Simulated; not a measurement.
# Bands, cutoff and cost in G0W0 for GaN (honeycomb monolayer)

Aim: see how the G0W0 gap of GaN (honeycomb monolayer) on PBE moves with empty bands and screening cutoff, and what each rung costs.

Calculated with an electronic-structure code; G0W0 on PBE, plane waves, PAW; PAW set soft_1.

**1. The starting structure**

The cell holds 2 atoms: 1 Ga and 1 N. Its edges and angles: a = 3.212 Å, b = 3.212 Å, c = 23.200 Å, α = 90.0°, β = 90.0°, γ = 120.0°. Vacuum lies along c.

The structure was relaxed with PBE. The runs that relaxed it are not among those shown. The Coulomb interaction is cut off across the vacuum.

**2. 89 empty bands, screening to 33 eV**

G0W0 replaces the xc potential by the self-energy, built once from these orbitals. Only a window of levels is corrected, while the sums run over the empty bands that the input names. This step takes PAW set soft_1 files.

input.yaml reads:

```yaml
crystal:
  lattice:
    - [3.2121602344, 0.0, 0.0]
    - [-1.6060801172, 2.781812364, 0.0]
    - [0.0, 0.0, 23.2]
  atoms:
    - { symbol: Ga, position: [0.3333333333, 0.6666666667, 0.4999998985] }
    - { symbol: "N", position: [0.6666666667, 0.3333333333, 0.5000001015] }
  periodic: [true, true, false]
kpoints:
  mp_grid: { grid: [9, 9, 1] }
hamiltonian:
  xc: pbe
  pseudopotentials: { kind: paw, paw: { folder: soft_1 } }
scf:
  occupations: { method: fixed }
gw:
  n_empty_bands: 89
  ecut_chi: 33.0
  qp_bands: [v2, c2]
  qp_kpoints: band_edges
  screening: { model: contour_deformation }
```

Launch:

```bash
$ dft run input.yaml --threads 3 --pin off --max-ram 92160MiB --backend cuda --events-out ev --progress --plain --runs-dir out --devices 1 --max-vram 13GiB
```

Numbers of over 12 decimals in the logs are rounded to 6 here.

What it wrote:

```text
Warning: the atoms were moved onto the symmetric positions of the space group found under crystal.symmetry.tolerance 1.0e-5 (fractional; no operation is sought that the atoms, as they stand in a round, miss by more than twice it, and no atom is moved by as much as it), and the run uses the moved positions. Before a round's move an operation carried an atom to 4.71e-6 Å from where it should land, the largest such dist [...]
GPUs: using 1 of 1 available (devices: 1).
Engine: dft, x86_64-unknown-linux-gnu
Pseudopotentials: kind: paw
Pseudopotential: Ga, paw, valence charge 13, recommended cutoff 420 eV (normal), soft_1/Ga.paw
Pseudopotential: N, paw, valence charge 5, recommended cutoff 420 eV (normal), soft_1/N.paw
Functional definition: PBE
  parameter kappa = 0.804
  parameter beta = 0.066725
  exchange = pbe_x(kappa = kappa, mu = beta*pi^2/3)
  correlation = pbe_c(beta = beta)
device memory: the entry about to start is reckoned to put 0.8 GiB on a device that reports 47.0 GiB free (of which the cap on the GPU budget leaves the run 13.0 GiB)
GPU FFT provider: cuFFT
GPU libraries: cuBLAS 13.8.2, cuFFT 12.4.0, cuSOLVER 12.3.4
Crystal: 2 atoms, lattice volume = 207.307 Å³
Basis set: ecut = 420 eV, 4085 PW (Γ)
Bands: 13, of which v1, the nominal top of the filled ones, is band 9 counted from 1 (8 counted from 0)
Symmetry: 12 space group operations
Space group: P-6m2 (ITA 187), of the structure as read, at distance tolerance 5.9e-5 Å
k-points: 12 of 81 (time reversal used)
Non-local potential: Ga, projectors of the file, l = 0: 2, l = 1: 2, l = 2: 3, l = 3: 1
Non-local potential: N, projectors of the file, l = 0: 2, l = 1: 2, l = 2: 1
PAW form: soft (Blöchl's): semilocal exchange-correlation on the pseudo side does not see the compensation charge
PAW one-centre angular grid: Ga, 590 points (default); XC on 64 Gauss nodes
PAW one-centre angular grid: N, 110 points (default); XC on 64 Gauss nodes
Initial density: superposition of atomic densities (neutral atoms: chi_scale 0, normalization atom)
Initial wavefunctions: pseudopotential atomic-orbital guess
GPU buffer pool allocated for 92160 grid points (all kernels)
GPU transforms: local potential and band sums: pruned to the plane-wave sphere, on 24×24×160
Functional: x = pbe(κ = 0.804, μ = 0.219515), c = pbe(β = 0.066725)
SCF iter   1: F=—  HF=-4170.025186 eV  |F-HF|=—  |Δ(HF+E_count)|=         —  Δρ=6.16e-2  dr2=1.02e1  ethr=3.10e-3  ⟨swp⟩=6.2  Hψ=929  notcnv=0  defer=22
preconditioner: auto → none  [insulator: Δε(μ)=4.308 eV  Ē_g=16.937 eV  n_scr=12 (ndim 8)  ℏωp=10.9 eV  f_vac=0.785  ε∞_Penn≈1.4]
SCF iter   2: F=—  HF=-4168.245310 eV  |F-HF|=—  |Δ(HF+E_count)|=    1.78e0  Δρ=4.73e-2  dr2=4.05e0  ethr=3.10e-3  ⟨swp⟩=4.0  Hψ=505  notcnv=0  defer=22
SCF iter   3: F=—  HF=-4167.227420 eV  |F-HF|=—  |Δ(HF+E_count)|=    1.02e0  Δρ=9.74e-3  dr2=1.16e-1  ethr=3.10e-3  ⟨swp⟩=3.1  Hψ=430  notcnv=0  defer=22
SCF iter   4: F=—  HF=-4167.229054 eV  |F-HF|=—  |Δ(HF+E_count)|=   1.63e-3  Δρ=3.98e-3  dr2=2.70e-2  ethr=6.44e-4  ⟨swp⟩=2.7  Hψ=409  notcnv=0  defer=24
SCF iter   5: F=—  HF=-4167.213380 eV  |F-HF|=—  |Δ(HF+E_count)|=   1.57e-2  Δρ=1.37e-3  dr2=5.05e-3  ethr=1.50e-4  ⟨swp⟩=3.0  Hψ=315  notcnv=0  defer=24
SCF iter   6: F=—  HF=-4167.212064 eV  |F-HF|=—  |Δ(HF+E_count)|=   1.32e-3  Δρ=6.84e-4  dr2=1.00e-3  ethr=2.80e-5  ⟨swp⟩=2.4  Hψ=256  notcnv=0  defer=24
SCF iter   7: F=—  HF=-4167.211750 eV  |F-HF|=—  |Δ(HF+E_count)|=   3.14e-4  Δρ=2.98e-5  dr2=1.97e-6  ethr=5.57e-6  ⟨swp⟩=2.7  Hψ=262  notcnv=0  defer=24
SCF iter   8: F=—  HF=-4167.211753 eV  |F-HF|=—  |Δ(HF+E_count)|=   3.06e-6  Δρ=1.47e-5  dr2=3.08e-7  ethr=1.10e-8  ⟨swp⟩=3.2  Hψ=361  notcnv=0  defer=24
SCF iter   9: F=-4167.211753 eV  HF=-4167.211753 eV  |F-HF|=3.26e-8  |Δ(HF+E_count)|=   1.24e-7  Δρ=3.72e-6  dr2=3.44e-8  ethr=5.56e-10  ⟨swp⟩=9.6  Hψ=940  notcnv=0
SCF 1 converged in 9 iterations: F = -4167.211753 eV  dr2 = 3.44e-8
  greatest PAW one-centre occupation: 0.996 electrons in one spin orbital (limit 2), on the Ga atom at site 0 (counted from 0), in its partial waves of l = 2
device memory: the entry about to start is reckoned to put 0.9 GiB on a device that reports 46.6 GiB free (of which the cap on the GPU budget leaves the run 13.0 GiB)
NSCF: frozen V_eff on 12 k-points, pencils in batches of 32, up to order 52
the band table was solved once the SCF had ended and its energy, with any forces and stress, was formed, with the checks that follow a solve (1442 applications of the Hamiltonian). They found nothing against the state; the energy, forces and stress were not computed again (output.eigenvalues in the input reference)
device memory: the entry about to start is reckoned to put 4.1 GiB on a device that reports 45.7 GiB free (of which the cap on the GPU budget leaves the run 13.0 GiB)
NSCF: frozen V_eff on 12 k-points
G₀W₀ screening: q 1/12
[... further progress lines ...]
device memory: the entry about to start is reckoned to put 0.5 GiB on a device that reports 37.6 GiB free (of which the cap on the GPU budget leaves the run 13.0 GiB)
NSCF: frozen V_eff on 1 k-points
SCF converged after 9 iterations
Free energy (F): -4167.211753 eV
Harris-Foulkes:  -4167.211753 eV  (|F-HF|=3.26e-8)
Internal energy: -4167.211753 eV  (E = F + TS)
E sigma→0 (E₀):  -4167.211753 eV
Fermi energy:    -5.293605 eV
--- Per-component energies (eV) ---
  E_band       = -269.322893
  E_kinetic    = 238.257006
  E_local      = -18785.979422  (includes V_loc(G=0)·N_el)
  E_nonlocal   = -55.988024
  E_hartree    = 9447.843277
  E_xc         = -121.207367
  E_vxc        = -129.227392  (∫ρ·V_xc dr)
  E_paw        = -2122.310172  (= ΣΔE_a)
  E_vpaw       = -432.075759  (= ΣTr[D̂ρ^β])
  E_aug_tail   = 0.000676  (compensation charges beyond the density's cutoff)
  E_ewald      = 7232.172273
  E_smearing   = -0.000000  (= −TS)
  E_closure    = 0.000000  (closes the sum)
  Σ components = -4167.211753   (vs F -4167.211753, Δ=0.00e0)
--- Band table (eV; the first three rows and the last of 12) ---
  k-point 0: bands = [... 5 lower, -17.7567, -7.8612, -5.5922, -5.5922, -3.1382, -0.5239 (-0.5276°), -0.1405, 0.6263]
  k-point 1: bands = [... 5 lower, -17.6894, -7.6680, -6.5984, -5.8362, -2.4210, -0.3594 (-0.3618°), 0.1635, 0.8194]
  k-point 2: bands = [... 5 lower, -17.4702, -8.3579, -7.1258, -6.4015, -1.3743, -0.0069 (-0.0073°), 0.9339, 1.3602]
  k-point 11: bands = [... 5 lower, -16.2239, -10.8419, -9.5338, -5.2936, -0.2254, 2.0874, 3.5797, 4.0466]
  ° read free of the cell's end (the report's vacuum.weakly_bound_levels)
--- G₀W₀: contour deformation, 6 samples at zero and on the imaginary axis and 3 off it, 81 q-points, 89 empty bands' worth ---
  eigenvalues of the whole cell's RPA ε∞ on this k-mesh (on a slab, of 1 + 4πα/V) = 1.1019, 1.7488, 1.7488; static W/v taken at q = 0 is 0.746375
  bands read: the sum over 98 bands ends inside a degenerate multiplet in 1 slot, whose members it reads at an even weight; the widest, k=0: bands 98 to 99 (counted from 1) at 1/2 each
  gw.qp_kpoints: band_edges: 8 of 12 stored k-points solved, in 1 pass; an edge of the gap read off the rows below is read off those points alone
    valence top: of the k-points left out ik 7 came nearest to being solved in a further pass, in band 9 (counted from 1, as in the quasiparticle table): it holds the edge there only if its correction is more favourable than any solved in that band by at least 0.579 eV; those differ by 0.288 eV
    conduction bottom: of the k-points left out ik 5 came nearest to being solved in a further pass, in band 10 (counted from 1, as in the quasiparticle table): it holds the edge there only if its correction is more favourable than any solved in that band by at least 1.543 eV; those differ by 0.192 eV
  `?` marks the rows in doubt; gw_qp.tsv's column doubts and the gw_qp event give each row's grounds
    ik  band        ε_KS         Σx   Σc(E_QP)       V_xc       Z   E_QP_lin       E_QP  E_QP is
     0     8     -5.5922   -24.3638     3.0699   -20.6201  0.7695    -6.2759    -6.2659  root
     0     9     -5.5922   -24.3638     3.0699   -20.6201  0.7695    -6.2759    -6.2659  root
     0    10     -3.1382    -8.7378    -2.6325   -12.5234  0.8190    -1.9572    -1.9851  root
     0    11     -0.5239    -2.2004    -1.3012    -4.1296  0.8770     0.1107     0.1040  root
     1     8     -6.5984   -23.3542     3.0149   -19.5518  0.7610    -7.4025    -7.3858  root
     1     9     -5.8362   -24.0337     3.1283   -20.2183  0.7668    -6.5341    -6.5233  root
     1    10     -2.4210    -8.7684    -2.4418   -12.3847  0.8134    -1.2149    -1.2466  root
     1    11     -0.3594    -2.5768    -1.4254    -4.7094  0.8677     0.3574     0.3478  root
     3     8     -6.9767   -22.5574     3.4181   -18.4421  0.7532    -7.6867    -7.6738  root
     3     9     -6.3710   -19.1399     3.2954   -14.9195  0.7408    -7.3236    -7.2960  root
     3    10     -0.5030    -7.8108    -3.0199   -12.1756  0.8022     0.8965     0.8419  root
     3    11     -0.0117    -5.8412    -2.6778    -9.7712  0.8008     1.2858     1.2405  root
     4     8     -7.3240   -22.0888     3.5066   -17.8981  0.7490    -8.0208    -8.0079  root
     4     9     -5.7343   -20.2308     3.2665   -16.1527  0.7467    -6.5644    -6.5459  root
     4    10     -0.4361    -5.4683    -2.8973    -9.5461  0.8056     0.7816     0.7444  root
     4    11     -0.0996    -9.0070    -3.3230   -13.8341  0.7978     1.4747     1.4045  root
     6     8     -7.1243   -22.3866     3.3949   -18.2530  0.7507    -7.8784    -7.8630  root
     6     9     -6.6441   -18.7844     3.3365   -14.4858  0.7374    -7.6378    -7.6062  root
     6    10     -0.5635    -7.0444    -2.7751   -11.0524  0.8044     0.7155     0.6693  root
     6    11      0.0931    -5.4353    -2.4636    -9.1060  0.8070     1.3410     1.3002  root
     8     8     -7.9180   -21.5266     3.5869   -17.2059  0.7408    -8.6689    -8.6517  root
     8     9     -5.5619   -20.5718     3.2694   -16.5265  0.7477    -6.3543    -6.3378  root
     8    10     -0.4512    -5.2813    -2.9655    -9.4210  0.8060     0.7599     0.7231  root
     8    11      0.5513    -9.3534    -3.4698   -14.4128  0.7854     2.2365     2.1409  root
    10     8     -8.8822   -20.7300     3.8120   -16.1262  0.7200    -9.6992    -9.6739  root
    10     9     -5.4780   -20.6768     3.2540   -16.6613  0.7483    -6.2552    -6.2395  root
    10    10     -0.2563    -5.4172    -3.0542    -9.7086  0.8008     1.0243     0.9809  root
    10    11      1.5169    -8.8677    -3.7110   -14.1851  0.7597     3.2608     3.1232  root ?
    11     8     -9.5338   -20.0918     4.0162   -15.2597  0.7047   -10.3814   -10.3497  root
    11     9     -5.2936   -21.0767     3.2633   -17.0944  0.7492    -6.0260    -6.0125  root
    11    10     -0.2254    -5.2396    -3.1660    -9.6559  0.8000     1.0713     1.0249  root
    11    11      2.0874    -9.4951    -4.0737   -15.3099  0.7382     3.9936     3.8286  root ?
```

The job ended after 16 s (1 × NVIDIA H100 80GB HBM3 (shared by 6 runs) with 3 threads of AMD EPYC 7R13 (Zen 3), shared host; peak memory 1.1 GiB; 16 s of CPU time).

Reading the cycles: dr2 is the Hartree energy of the density residual (eV), the measure of convergence; HF is the Harris–Foulkes estimate of the energy, which meets the free energy F at convergence.

Numbers from this step:

```
bands summed                                 : 98
plane waves in the screening matrix          : 99
q-points in the mesh                         : 81
G0W0 gap on the mesh                         : 4.027 eV
k of the valence top                         : 0.3333, 0.3333, 0
k of the conduction bottom                   : 0, 0, 0
starting gap on the mesh                     : 2.155 eV
Z at the valence top                         : 0.7492
Z at the conduction bottom                   : 0.8190
least direct G0W0 gap on the computed points : 4.281 eV
```

The gap on the mesh goes from 2.16 eV to 4.03 eV, a correction of +1.87 eV. Between the two edge states, bare exchange in place of the xc potential would open the gap by 7.77 eV, and correlation takes back 5.90 eV.

**3. 252 empty bands, screening to 66 eV**

Another rung: the empty bands reach about as high as the screening cutoff, so the two stay in balance.

Edit input.yaml of step 2 so:

```diff
@@ -17,4 +17,4 @@
 gw:
-  n_empty_bands: 89
-  ecut_chi: 33.0
+  n_empty_bands: 252
+  ecut_chi: 66.0
   qp_bands: [v2, c2]
```

What it wrote:

```text
[...]
GPUs: using 1 of 1 available (devices: 1).
[...]
GPU FFT provider: cuFFT
GPU libraries: cuBLAS 13.8.2, cuFFT 12.4.0, cuSOLVER 12.3.4
Crystal: 2 atoms, lattice volume = 207.307 Å³
Basis set: ecut = 420 eV, 4085 PW (Γ)
Bands: 13, of which v1, the nominal top of the filled ones, is band 9 counted from 1 (8 counted from 0)
Symmetry: 12 space group operations
[...]
k-points: 12 of 81 (time reversal used)
[...]
GPU buffer pool allocated for 92160 grid points (all kernels)
[...]
SCF iter   1: F=—  HF=-4170.025186 eV  |F-HF|=—  |Δ(HF+E_count)|=         —  Δρ=6.16e-2  dr2=1.02e1  ethr=3.10e-3  ⟨swp⟩=6.2  Hψ=929  notcnv=0  defer=22
[...]
SCF iter   9: F=-4167.211753 eV  HF=-4167.211753 eV  |F-HF|=3.26e-8  |Δ(HF+E_count)|=   1.24e-7  Δρ=3.72e-6  dr2=3.44e-8  ethr=5.56e-10  ⟨swp⟩=9.6  Hψ=940  notcnv=0
SCF 1 converged in 9 iterations: F = -4167.211753 eV  dr2 = 3.44e-8
[...]
NSCF: frozen V_eff on 12 k-points, pencils in batches of 32, up to order 52
[...]
NSCF: frozen V_eff on 12 k-points
G₀W₀ screening: q 1/12
[... further progress lines ...]
[...]
SCF converged after 9 iterations
Free energy (F): -4167.211753 eV
[...]
Internal energy: -4167.211753 eV  (E = F + TS)
E sigma→0 (E₀):  -4167.211753 eV
Fermi energy:    -5.293605 eV
[...]
--- Band table (eV; the first three rows and the last of 12) ---
  k-point 0: bands = [... 5 lower, -17.7567, -7.8612, -5.5922, -5.5922, -3.1382, -0.5239 (-0.5276°), -0.1405, 0.6263]
  k-point 1: bands = [... 5 lower, -17.6894, -7.6680, -6.5984, -5.8362, -2.4210, -0.3594 (-0.3618°), 0.1635, 0.8194]
  k-point 2: bands = [... 5 lower, -17.4702, -8.3579, -7.1258, -6.4015, -1.3743, -0.0069 (-0.0073°), 0.9339, 1.3602]
  k-point 11: bands = [... 5 lower, -16.2239, -10.8419, -9.5338, -5.2936, -0.2254, 2.0874, 3.5797, 4.0466]
  ° read free of the cell's end (the report's vacuum.weakly_bound_levels)
[...]
0     8     -5.5922   -24.3638     2.8730   -20.6201  0.7614    -6.4795    -6.4629  root
     0     9     -5.5922   -24.3638     2.8730   -20.6201  0.7614    -6.4795    -6.4629  root
     0    10     -3.1382    -8.7378    -2.7031   -12.5234  0.8135    -2.0330    -2.0557  root
     0    11     -0.5239    -2.2004    -1.3548    -4.1296  0.8760     0.0556     0.0504  root
     1     8     -6.5984   -23.3542     2.8522   -19.5518  0.7543    -7.5733    -7.5486  root
     1     9     -5.8362   -24.0337     2.9248   -20.2183  0.7592    -6.7450    -6.7268  root
     1    10     -2.4210    -8.7684    -2.5410   -12.3847  0.8084    -1.3212    -1.3457  root
     1    11     -0.3594    -2.5768    -1.4908    -4.7094  0.8664     0.2896     0.2824  root
[...]
10    11      1.5169    -8.8677    -3.9330   -14.1851  0.7543     2.9921     2.9012  root
    11     8     -9.5338   -20.0918     3.7840   -15.2597  0.7051   -10.6355   -10.5819  root
    11     9     -5.2936   -21.0767     3.0887   -17.0944  0.7402    -6.2082    -6.1872  root
    11    10     -0.2254    -5.2396    -3.4324    -9.6559  0.7966     0.7844     0.7584  root
    11    11      2.0874    -9.4951    -4.3282   -15.3099  0.7324     3.6834     3.5740  root ?
```

Wall time 21 s (1 × NVIDIA H100 80GB HBM3 (shared by 6 runs) with 3 threads); peak memory 1.4 GiB.

Numbers from this step:

```yaml
bands_summed: 261
plane_waves_in_the_screening_matrix: 247
q_points_in_the_mesh: 81
g0w0_gap_on_the_mesh: 4.132 eV
k_of_the_valence_top: 0.3333, 0.3333, 0
k_of_the_conduction_bottom: 0, 0, 0
starting_gap_on_the_mesh: 2.155 eV
z_at_the_valence_top: 0.7402
z_at_the_conduction_bottom: 0.8135
least_direct_g0w0_gap_on_the_computed_points: 4.407 eV
```

Against the run with 9×9×1 mesh, 89 empty bands, screening to 33 eV, PAW set soft_1 files, the gap moves by +0.10 eV.

**4. 543 empty bands, screening to 110 eV**

Edit input.yaml of step 3 so:

```diff
@@ -16,5 +16,6 @@
   occupations: { method: fixed }
+  convergence: { dr2_threshold: 1.0e-10 }
 gw:
-  n_empty_bands: 252
-  ecut_chi: 66.0
+  n_empty_bands: 543
+  ecut_chi: 110.0
   qp_bands: [v2, c2]
```

What it wrote:

```text
[...]
GPUs: using 1 of 1 available (devices: 1).
[...]
GPU FFT provider: cuFFT
GPU libraries: cuBLAS 13.8.2, cuFFT 12.4.0, cuSOLVER 12.3.4
Crystal: 2 atoms, lattice volume = 207.307 Å³
Basis set: ecut = 420 eV, 4085 PW (Γ)
Bands: 13, of which v1, the nominal top of the filled ones, is band 9 counted from 1 (8 counted from 0)
Symmetry: 12 space group operations
[...]
1    11     -0.3595    -2.5770    -1.5535    -4.7098  0.8664     0.2252     0.2197  root
[...]
11     8     -9.5341   -20.0918     3.6091   -15.2597  0.7036   -10.8335   -10.7572  root
    11     9     -5.2940   -21.0769     2.8851   -17.0944  0.7359    -6.4244    -6.3913  root
    11    10     -0.2256    -5.2395    -3.5395    -9.6559  0.7979     0.6709     0.6512  root
    11    11      2.0871    -9.4951    -4.5185   -15.3101  0.7318     3.4640     3.3836  root
[key lines of the parts left out:]
SCF converged after 12 iterations
Free energy (F): -4167.211753 eV
Fermi energy:    -5.293962 eV
```

It took 31 s on 1 × NVIDIA H100 80GB HBM3 (shared by 6 runs) with 3 threads; peak memory 2.3 GiB; 52 s of CPU time.

This step gave:

```
bands summed                                 : 552
plane waves in the screening matrix          : 549
G0W0 gap on the mesh                         : 4.248 eV
k of the valence top                         : 0.3333, 0.3333, 0
k of the conduction bottom                   : 0, 0, 0
starting gap on the mesh                     : 2.156 eV
least direct G0W0 gap on the computed points : 4.551 eV
```

Against the run with 9×9×1 mesh, 252 empty bands, screening to 66 eV, PAW set soft_1 files, the gap moves by +0.12 eV.

**5. 997 empty bands, screening to 165 eV**

Edit input.yaml of step 4 so:

```diff
@@ -16,6 +16,5 @@
   occupations: { method: fixed }
-  convergence: { dr2_threshold: 1.0e-10 }
 gw:
-  n_empty_bands: 543
-  ecut_chi: 110.0
+  n_empty_bands: 997
+  ecut_chi: 165.0
   qp_bands: [v2, c2]
```

What it wrote:

```text
[...]
GPUs: using 1 of 1 available (devices: 1).
[...]
GPU FFT provider: cuFFT
GPU libraries: cuBLAS 13.8.2, cuFFT 12.4.0, cuSOLVER 12.3.4
Crystal: 2 atoms, lattice volume = 207.307 Å³
Basis set: ecut = 420 eV, 4085 PW (Γ)
Bands: 13, of which v1, the nominal top of the filled ones, is band 9 counted from 1 (8 counted from 0)
Symmetry: 12 space group operations
[...]
1    11     -0.3594    -2.5768    -1.5994    -4.7094  0.8660     0.1783     0.1738  root
[...]
11     8     -9.5338   -20.0918     3.4913   -15.2597  0.7020   -10.9689   -10.8746  root
    11     9     -5.2936   -21.0767     2.7423   -17.0944  0.7330    -6.5773    -6.5336  root
    11    10     -0.2254    -5.2396    -3.5935    -9.6559  0.7980     0.6138     0.5973  root
    11    11      2.0874    -9.4951    -4.6384   -15.3099  0.7298     3.3237     3.2639  root
[key lines of the parts left out:]
SCF converged after 9 iterations
Free energy (F): -4167.211753 eV
Fermi energy:    -5.293605 eV
```

Wall time 2.1 min (1 × NVIDIA H100 80GB HBM3 (shared by 6 runs) with 3 threads); peak memory 4.4 GiB; 3.7 min of CPU time.

This step gave:

- bands summed: 1006
- plane waves in the screening matrix: 1015
- G0W0 gap on the mesh: 4.298 eV
- k of the valence top: 0.3333, 0.3333, 0
- k of the conduction bottom: 0, 0, 0
- starting gap on the mesh: 2.155 eV
- least direct G0W0 gap on the computed points: 4.627 eV

Against the run with 9×9×1 mesh, 543 empty bands, screening to 110 eV, PAW set soft_1 files, the gap moves by +0.05 eV.

(Part 1 of 2 ends here.)

[Paths, hosts, dates, memory and timing lines, banners, echoed tables and standing remarks are left out of the program output.]

[Logs are printed without paths, hosts, clocks, repeated set-up lines and the standing remarks that a program may print on its own settings, such as how far it seeks lower states.]

[Runs of the session that timed out or met a known fault of the program may be left out.]

[Cells called generated may have been cut or substituted from an entry of the Crystallography Open Database or the Materials Project.]

[Hosts, paths, dates, database ids (printed as entryN), source tags and the programs' standing remarks are cut or masked in the printed files.]
